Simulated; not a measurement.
## 1T-BiSI monolayer: gap against applied field, fitted and tested on a withheld row

System: 1T-BiSI monolayer, 1 I, 1 Bi and 1 S in the cell. Cell as run: a = 4.130, b = 4.130, c = 21.548 Å, angles 90.0, 90.0, 120.0°, 3 atoms. From the study “1T-BiSI monolayer in a perpendicular field”.

Method: plane-wave DFT, PBE-D3(BJ), built-in PAW; response to a field along the normal, atoms held. The program's warnings: xc potential rough in thin density. Semilocal functionals give gaps that are too small, and excitons are not included. The field series itself is without spin-orbit coupling.

The smaller of the gaps on the path and on the k-mesh, counted as 0 under 0.03 eV.

Computed values, one withheld:

| applied field (V/Å) | gap (eV) |
| --- | --- |
| -0.2 | ? |
| -0.1 | 2.0051 |
| 0 | 1.9972 |
| 0.1 | 1.9890 |
| 0.2 | 1.9804 |
| 0.35 | 1.9669 |

Q: Choose a law, fit it, and give the withheld gap (applied field = -0.2 V/Å).

**Law.** A field shifts band edges to first order where they sit on different layers and to second order through mixing, so the gap is fitted as a parabola in the field. In symbols, E_g = c0 + c1 F + c2 F², with gap in eV.

**Fit.** Least squares on 5 rows gives c0 = 1.99721, c1 = -0.080566 and c2 = -0.017272.

| applied field (V/Å) | computed | fit | computed − fit |
| --- | --- | --- | --- |
| -0.1 | 2.0051 | 2.00509 | 0.00001 |
| 0 | 1.9972 | 1.99721 | -0.00001 |
| 0.1 | 1.9890 | 1.98898 | 0.00002 |
| 0.2 | 1.9804 | 1.98041 | -0.00001 |
| 0.35 | 1.9669 | 1.96690 | 0.00000 |

The linear term is -0.0806 eV per V/Å and the quadratic one -0.0173 eV per (V/Å)².

**Prediction.** At applied field = -0.2 V/Å the law predicts 2.01263 eV. The computed value is 2.0128 eV, 0.00017 above the prediction (under 0.1 % of it). The row lies beyond the fitted rows, so this is an extrapolation. The miss is 16 times the rms residual of the fit, 0.00001.

Measured cost of this study's runs, whether or not they are used above (PBE-D3(BJ), BiSI, 3 atoms, k-mesh 12×12×1, cutoff 420 eV), all on 4 threads of AMD EPYC 9R45 (Zen 5), shared host:

| run | runs | wall time |
| --- | --- | --- |
| SCF, bands and DOS | 2 | 5.5 to 5.8 s each |
| SCF and bands | 4 | 2.8 to 3 s each |

[Hosts, paths, dates, database ids (printed as entryN), source tags and the programs' standing remarks are cut or masked in the printed files.]

[Maps of the electrostatic potential energy from the program leave out the sawtooth potential of an applied field or a dipole correction, so their vacuum need not be flat; planar profiles and work functions include it.]
